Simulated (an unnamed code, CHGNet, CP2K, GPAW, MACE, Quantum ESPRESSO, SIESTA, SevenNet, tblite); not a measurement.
# Running Ti3C2O2 MXene, 1 layer (61 atoms) with CP2K

Wanted: CP2K inputs and outputs for Ti3C2O2 MXene, 1 layer (61 atoms), checked against a plane-wave reference.

Method: the method is named at each step, in CP2K 2026.2.

## Step 1: The structure

The cell holds 61 atoms: 25 Ti, 18 C and 18 O. Cell: a = 9.120 Å, b = 9.120 Å, c = 20.900 Å, α = 90.0°, β = 90.0°, γ = 120.0°. It derives from Ti3C2O2 (Ti3C2O2 MXene). 1 layer of Ti3C2O2 MXene (a = 3.04 Å), 3 x 3 cells; 14 Å of vacuum; 2 Ti removed at random; every coordinate displaced by a Gaussian of 0.03 Å. Then every atom was moved at random, 0.03 Å r.m.s. a Cartesian component. Vacuum lies along c.

The yardstick, on the same geometry:

```
method                 : Kohn-Sham DFT, PBE, SSSP efficiency 1.3.0 pseudopotentials, plane waves (Quantum ESPRESSO 7.5); sssp-pbe-1.3.0-efficiency, cutoffs 60/480 Ry, Γ point
r.m.s. force component : 1.241 eV/Å
longest force          : 4.003 eV/Å
time                   : 7.5 min on 4 MPI ranks of Arm Neoverse V1, shared host
CPU time               : 30 min
```

## Step 2: PBE, DZVP-MOLOPT-SR, 800/50 Ry, diagonalisation

Method: Kohn-Sham DFT, PBE, GTH-PBE pseudopotentials, Gaussian and plane waves, DZVP-MOLOPT-SR-GTH, diagonalisation.

File input.inp:

```
&GLOBAL
  PROJECT cell
  RUN_TYPE ENERGY_FORCE
  PRINT_LEVEL LOW
&END GLOBAL
&FORCE_EVAL
  METHOD QS
  &DFT
    BASIS_SET_FILE_NAME BASIS_MOLOPT
    POTENTIAL_FILE_NAME GTH_POTENTIALS
    &MGRID
      CUTOFF 800
      REL_CUTOFF 50
      NGRIDS 5
    &END MGRID
    &QS
      EPS_DEFAULT 1.0E-12
    &END QS
    &SCF
      SCF_GUESS ATOMIC
      EPS_SCF 5.0E-06
      MAX_SCF 200
      ADDED_MOS 39
      &DIAGONALIZATION
        ALGORITHM STANDARD
      &END DIAGONALIZATION
      &SMEAR ON
        METHOD FERMI_DIRAC
        ELECTRONIC_TEMPERATURE [K] 580
      &END SMEAR
      &MIXING
        METHOD BROYDEN_MIXING
        ALPHA 0.2
        NBROYDEN 12
        BETA 0.05
      &END MIXING
      &PRINT
        &RESTART OFF
        &END RESTART
      &END PRINT
    &END SCF
    &XC
      &XC_FUNCTIONAL PBE
      &END XC_FUNCTIONAL
    &END XC
    &PRINT
      &MULLIKEN ON
      &END MULLIKEN
      &HIRSHFELD ON
        SHAPE_FUNCTION DENSITY
      &END HIRSHFELD
      &MO ON
        EIGENVALUES T
        OCCUPATION_NUMBERS T
        MO_INDEX_RANGE 229 252
        &EACH
          QS_SCF 0
        &END EACH
        ADD_LAST NUMERIC
      &END MO
    &END PRINT
  &END DFT
  &SUBSYS
    &CELL
      A 9.12000 0.00000 0.00000
      B -4.56000 7.89815 0.00000
      C 0.00000 0.00000 20.90000
    &END CELL
    &TOPOLOGY
      COORD_FILE_NAME structure.xyz
      COORD_FILE_FORMAT XYZ
    &END TOPOLOGY
    &KIND Ti
      BASIS_SET DZVP-MOLOPT-SR-GTH-q12
      POTENTIAL GTH-PBE-q12
    &END KIND
    &KIND C
      BASIS_SET DZVP-MOLOPT-SR-GTH-q4
      POTENTIAL GTH-PBE-q4
    &END KIND
    &KIND O
      BASIS_SET DZVP-MOLOPT-SR-GTH-q6
      POTENTIAL GTH-PBE-q6
    &END KIND
  &END SUBSYS
  &PRINT
    &FORCES ON
    &END FORCES
  &END PRINT
&END FORCE_EVAL
```

File structure.xyz:

```xyz
61

Ti 4.53702 7.83449 10.47341
C 0.00228 1.72622 11.70755
C 1.51652 0.92511 9.13999
Ti 0.03498 1.73120 7.88390
O 4.56114 7.87848 13.90895
O -4.53766 7.88188 7.07277
Ti 7.61958 2.59786 10.38918
C -1.48943 4.29399 11.70024
C 0.02285 3.56467 9.21836
Ti -0.03215 3.50007 13.03094
Ti -1.48884 4.35030 7.92988
O 7.54384 2.59573 13.88053
O -1.52263 2.64327 7.00213
Ti -3.06336 5.32675 10.51542
C -2.99934 7.01063 11.71738
C -1.54666 6.13892 9.21690
Ti -1.57703 6.11159 13.02781
Ti -3.02529 7.04736 7.90292
O 6.02604 5.27533 13.88951
O 6.05823 5.28497 7.00547
Ti 3.04777 0.03057 10.43850
C 3.06031 1.77282 11.66345
C 4.55576 0.90615 9.16005
Ti 4.57587 0.91492 13.00168
Ti 3.06131 1.77029 7.95015
O 3.02542 0.03136 13.87655
O 3.07426 0.03696 7.02721
Ti 1.47730 2.67344 10.46965
C 1.54757 4.39390 11.72532
C 3.07896 3.50733 9.17092
Ti 3.00385 3.48814 13.00168
O 1.52806 2.64462 13.84437
O 1.54666 2.62377 7.04769
Ti 0.00762 5.28900 10.45669
C -0.05230 6.98868 11.71069
C 1.47949 6.05117 9.27166
Ti 1.49313 6.15266 13.03387
Ti 0.03908 7.08567 7.93259
O 0.05139 5.32185 13.92609
O 0.04742 5.25116 6.99042
Ti 6.08053 0.00845 10.45543
C 6.09667 1.68396 11.66575
C 7.65660 0.75743 9.17761
Ti 7.58670 0.90379 13.01965
Ti 6.08961 1.71595 7.90333
O 6.00807 0.01437 13.89223
O 1.53480 7.89420 7.04414
Ti 4.49370 2.71602 10.44791
C 4.53296 4.31626 11.75876
C 6.05983 3.48064 9.18785
Ti 6.11377 3.49177 13.01192
Ti 4.58709 4.41475 7.93155
O 4.50314 2.64438 13.83371
O 4.51217 2.62511 7.00610
Ti 3.09077 5.25432 10.44728
C 3.03213 7.08322 11.70776
[... 1 atom lines left out ...]
Ti 4.57924 6.14271 12.96950
Ti 2.99825 6.98268 7.93657
O 3.06747 5.23908 13.86610
O 3.01329 5.25314 6.98520
```

Started as:

```
$ OMP_NUM_THREADS=1 mpirun -np 4 cp2k.psmp -i input.inp > output.txt
```

Numbers of over 12 decimals in the logs are rounded to 6 here.

The program printed:

```text
CP2K| version string:                                       CP2K version 2026.2
 CP2K| Input file name                                                 input.inp
 GLOBAL| Basis set file name                                        BASIS_MOLOPT
 GLOBAL| Potential file name                                      GTH_POTENTIALS
 GLOBAL| Run type                                                   ENERGY_FORCE
 GLOBAL| Total number of message passing processes                             4
 GLOBAL| Number of threads for this process                                    1
 TOTAL NUMBERS AND MAXIMUM NUMBERS
  Total number of            - Atomic kinds:                                   3
                             - Atoms:                                         61
                             - Shell sets:                                    61
                             - Shells:                                       380
                             - Primitive Cartesian functions:                330
                             - Cartesian basis functions:                   1279
                             - Spherical basis functions:                   1118
  Maximum angular momentum of- Orbital basis functions:                        3
                             - Local part of the GTH pseudopotential:          2
                             - Non-local part of the GTH pseudopotential:      3
 SCF PARAMETERS         Density guess:                                    ATOMIC
                        max_scf:                                             200
                        eps_scf:                                        5.00E-06
                        added MOs                                        39    0
                        Mixing method:                            BROYDEN_MIXING
                                                charge density mixing in g-space
                        Smear method:                                FERMI_DIRAC
                        Electronic temperature [K]:                        580.0
                        Electronic temperature [a.u.]:                  1.84E-03
                        Accuracy threshold:                             1.00E-10
 Extrapolation method: initial_guess
 Number of electrons:                                                        480
 Number of occupied orbitals:                                                240
 Number of molecular orbitals:                                               279
 Number of orbital functions:                                               1118
 Number of independent orbital functions:                                   1118
 SCF WAVEFUNCTION OPTIMIZATION
  Step     Update method      Convergence         Total energy    Change
     1 NoMix/Diag. 0.20E+00     1.96211137     -1855.0225758665 -1.86E+03
     2 Broy./Diag. 0.20E+00     0.97401075     -1847.9000285356  7.12E+00
     3 Broy./Diag. 0.20E+00     1.01909419     -1848.0003257303 -1.00E-01
     4 Broy./Diag. 0.20E+00     0.37503054     -1841.9515308933  6.05E+00
[...]
25 Broy./Diag. 0.20E+00     0.00000608     -1847.7811137290  3.13E-05
    26 Broy./Diag. 0.20E+00     0.00000316     -1847.7811107333  3.00E-06
  *** SCF run converged in    26 steps ***
  Electronic density on regular grids:       -479.9999999995        0.0000000005
  Core density on regular grids:              479.9999999998       -0.0000000002
  Total charge density on r-space grids:        0.0000000002
  Total charge density g-space grids:           0.0000000002
  Overlap energy of the core charge distribution:               3.46e-12
  Self energy of the core charge distribution:              -3659.978845
  Core Hamiltonian energy:                                    961.871122
  Hartree energy:                                            1127.914747
  Exchange-correlation energy:                               -277.580515
  Electronic entropic energy:                                  -0.00761958
  Fermi energy:                                                 0.00144727
  Total energy:                                             -1847.781111
  Total energy (extrapolated to T->0):                      -1847.777301
 MO| EIGENVALUES AND OCCUPATION NUMBERS
 MO|
 MO|  Index      Eigenvalue [a.u.]        Eigenvalue [eV]             Occupation
 MO|    229              -0.027486              -0.747941               2.000000
 MO|    230              -0.025918              -0.705260               1.999999
 MO|    231              -0.024157              -0.657333               1.999998
[...]
MO|    251               0.053601               1.458569               0.000000
 MO|    252               0.055887               1.520761               0.000000
 MO| Sum:                                                             480.000000
 MO| E(Fermi):            0.001447 a.u.          0.039382 eV
 !-----------------------------------------------------------------------------!
                     Mulliken Population Analysis
 #  Atom  Element  Kind  Atomic population                           Net charge
       1     Ti       1         11.853465                              0.146535
       2     C        2          4.084050                             -0.084050
       3     C        2          4.223363                             -0.223363
[...]
60     O        3          6.532833                             -0.532833
      61     O        3          6.397478                             -0.397478
 # Total charge                            480.000000                  0.000000
 !-----------------------------------------------------------------------------!
 !-----------------------------------------------------------------------------!
                           Hirshfeld Charges
  #Atom  Element  Kind  Ref Charge     Population                    Net charge
      1       Ti     1      12.000         11.724                         0.276
      2       C      2       4.000          4.211                        -0.211
      3       C      2       4.000          4.297                        -0.297
[...]
60       O      3       6.000          6.248                        -0.248
     61       O      3       6.000          6.232                        -0.232
  Total Charge                                                           -0.000
 !-----------------------------------------------------------------------------!
 ENERGY| Total FORCE_EVAL ( QS ) energy [hartree]          -1847.781181
 FORCES| Atomic forces [hartree/bohr]
 FORCES|   Atom     x               y               z               |f|
 FORCES|      1  1.46337004E-02  2.66297120E-02  3.02219627E-03   3.05355599E-02
 FORCES|      2 -1.13472698E-02  1.10447869E-02 -2.41660304E-02   2.88919517E-02
 FORCES|      3  8.94637002E-04 -1.66479309E-02  4.25450666E-02   4.56950399E-02
[...]
FORCES|     60 -9.95160779E-03  1.27131088E-02 -5.97435401E-03   1.72148348E-02
 FORCES|     61  3.60077927E-02  2.11781327E-02  3.35686358E-02   5.35903699E-02
 FORCES| Sum     1.62784487E-05  5.16015349E-05 -4.06110523E-04
 FORCES| Total atomic force                                       4.09699235E-04
```

Banners, paths, timers and routine set-up lines are dropped from the logs unmarked, and long logs keep their key lines alone; longer cuts are marked.

Against the reference:

```yaml
r_m_s_force_component: 1.247 eV/Å
r_m_s_difference_of_force_components: 25.28 meV/Å
longest_difference_of_force_vectors: 88.69 meV/Å
force_difference_over_r_m_s_force: 2.037 %
slope_of_forces_against_the_reference_s: 1.004
correlation_of_force_components: 0.9998
```

Length of the force difference by element (eV/Å):

```tsv
element	atoms	mean	most
C	18	0.027	0.051
O	18	0.027	0.054
Ti	25	0.054	0.089
```

Local excerpt of 9 atoms (numbers count through the whole input) about Ti21, picked at random; x, y, z are measured from there.

```tsv
atom	x	y	z	distance (Å)	bonds	Hirshfeld charge (e)	Fx	Fy	Fz (eV/Å)
Ti21	0.00	0.00	0.00	0.00	6	0.28	-0.67	0.08	0.65
C22	0.01	1.74	1.22	2.13	5	-0.23	0.02	0.00	-1.28
C35	1.46	-0.94	1.27	2.15	6	-0.29	0.82	0.45	-1.20
C23	1.51	0.88	-1.28	2.16	6	-0.31	0.55	-0.32	1.66
C15	-1.49	-0.92	1.28	2.17	5	-0.25	-0.49	-0.74	-1.49
C16	-0.03	-1.79	-1.22	2.17	6	-0.29	0.11	0.21	1.08
C3	-1.53	0.89	-1.30	2.20	6	-0.30	0.05	-0.86	2.19
Ti14	-1.55	-2.60	0.08	3.03	6	0.28	0.63	-0.94	-0.94
Ti41	3.03	-0.02	0.02	3.03	6	0.27	-0.09	-0.49	0.34
```

Forces lie 2.0 % from the reference's.

## Step 3: PBE, SZV-MOLOPT-SR, 800/50 Ry, diagonalisation

Method: Kohn-Sham DFT, PBE, GTH-PBE pseudopotentials, Gaussian and plane waves, SZV-MOLOPT-SR-GTH, diagonalisation.

input.inp, as its differences from that of step 2:

```diff
@@ -22,3 +22,3 @@
       MAX_SCF 200
-      ADDED_MOS 39
+      ADDED_MOS 30
       &DIAGONALIZATION
@@ -68,8 +68,32 @@
     &END CELL
-    &TOPOLOGY
-      COORD_FILE_NAME structure.xyz
-      COORD_FILE_FORMAT XYZ
-    &END TOPOLOGY
+    &COORD
+      SCALED
+      Ti 0.99345 0.99194 0.50112
+      C 0.10953 0.21856 0.56017
+      C 0.22485 0.11713 0.43732
+      Ti 0.11343 0.21919 0.37722
+      O 0.99888 0.99751 0.66550
+      O 0.00142 0.99794 0.33841
+      Ti 0.99994 0.32892 0.49709
+      C 0.10852 0.54367 0.55982
+      C 0.22817 0.45133 0.44107
+      Ti 0.21805 0.44315 0.62349
+      Ti 0.11215 0.55080 0.37942
+      O 0.99150 0.32865 0.66414
+      O 0.00038 0.33467 0.33503
+      Ti 0.00132 0.67443 0.50313
+      C 0.11494 0.88763 0.56064
+      C 0.21904 0.77726 0.44100
+      Ti 0.21398 0.77380 0.62334
+      Ti 0.11442 0.89228 0.37813
+      O 0.99471 0.66792 0.66457
+      O 0.99885 0.66914 0.33519
+[... 37 atom lines left out ...]
+      Ti 0.89098 0.77774 0.62055
+      Ti 0.77080 0.88409 0.37974
+      O 0.66801 0.66333 0.66345
+      O 0.66296 0.66511 0.33422
+    &END COORD
     &KIND Ti
-      BASIS_SET DZVP-MOLOPT-SR-GTH-q12
+      BASIS_SET SZV-MOLOPT-SR-GTH-q12
       POTENTIAL GTH-PBE-q12
@@ -77,3 +101,3 @@
     &KIND C
-      BASIS_SET DZVP-MOLOPT-SR-GTH-q4
+      BASIS_SET SZV-MOLOPT-SR-GTH-q4
       POTENTIAL GTH-PBE-q4
@@ -81,3 +105,3 @@
     &KIND O
-      BASIS_SET DZVP-MOLOPT-SR-GTH-q6
+      BASIS_SET SZV-MOLOPT-SR-GTH-q6
       POTENTIAL GTH-PBE-q6
```

Started as:

```
$ OMP_NUM_THREADS=2 cp2k.psmp -i input.inp > output.txt
```

The program printed:

```text
CP2K| version string:                                       CP2K version 2026.2
 CP2K| Input file name                                                 input.inp
 GLOBAL| Basis set file name                                        BASIS_MOLOPT
 GLOBAL| Potential file name                                      GTH_POTENTIALS
 GLOBAL| Run type                                                   ENERGY_FORCE
 GLOBAL| Total number of message passing processes                             1
 GLOBAL| Number of threads for this process                                    2
[... lines left out ...]
                        Smear method:                                FERMI_DIRAC
[... lines left out ...]
 Number of electrons:                                                        480
[... lines left out ...]
  Step     Update method    Convergence         Total energy    Change
[... lines left out ...]
  *** SCF run converged in    24 steps ***
[... lines left out ...]
  Fermi energy:                                                 0.027784
  Total energy:                                             -1845.119416
  Total energy (extrapolated to T->0):                      -1845.115777
[... lines left out ...]
 MO| E(Fermi):            0.027784 a.u.          0.756034 eV
[... lines left out ...]
                           Hirshfeld Charges
  #Atom  Element  Kind  Ref Charge     Population                    Net charge
      1       Ti     1      12.000         11.717                         0.283
      2       C      2       4.000          4.225                        -0.225
      3       C      2       4.000          4.306                        -0.306
[...]
60       O      3       6.000          6.241                        -0.241
     61       O      3       6.000          6.217                        -0.217
  Total Charge                                                           -0.000
 !-----------------------------------------------------------------------------!
 ENERGY| Total FORCE_EVAL ( QS ) energy [hartree]          -1845.119456
 FORCES| Atomic forces [hartree/bohr]
 FORCES|   Atom     x               y               z               |f|
 FORCES|      1  9.38503923E-03  2.88591949E-02  5.30361140E-03   3.08068236E-02
 FORCES|      2 -1.93208569E-02  1.67294382E-02 -3.46845374E-02   4.30834858E-02
 FORCES|      3  2.87464287E-03 -1.55150148E-02  4.22845902E-02   4.51327578E-02
[...]
FORCES|     60 -1.21344169E-02  1.47487172E-02 -1.27382538E-02   2.29571741E-02
 FORCES|     61  3.20762246E-02  1.82475083E-02  3.06095841E-02   4.79458276E-02
 FORCES| Sum     7.29020282E-05  5.94203458E-05 -7.74766638E-04
 FORCES| Total atomic force                                       7.80454244E-04
```

Against the reference:

| Quantity | Value |
| --- | --- |
| r.m.s. force component | 1.231 eV/Å |
| r.m.s. difference of force components | 279.4 meV/Å |
| longest difference of force vectors | 1001 meV/Å |
| force difference over r.m.s. force | 22.5 % |
| slope of forces against the reference's | 0.9662 |
| correlation of force components | 0.9745 |

This is a coarse setting, run to see what it loses.

Against the first run (2.0 %), the force difference from the reference is 23 %, with 394 basis functions against 1118: the smaller basis costs accuracy.

(Continued in part 2 of 3.)

[Also dropped from logs without a mark: logging warnings of Python, and SIESTA's first energy breakdown and zero terms.]

[Logs are printed without paths, hosts, clocks, repeated set-up lines and the standing remarks that a program may print on its own settings, such as how far it seeks lower states.]

[Hosts, paths, dates, database ids (printed as entryN), source tags and the programs' standing remarks are cut or masked in the printed files.]
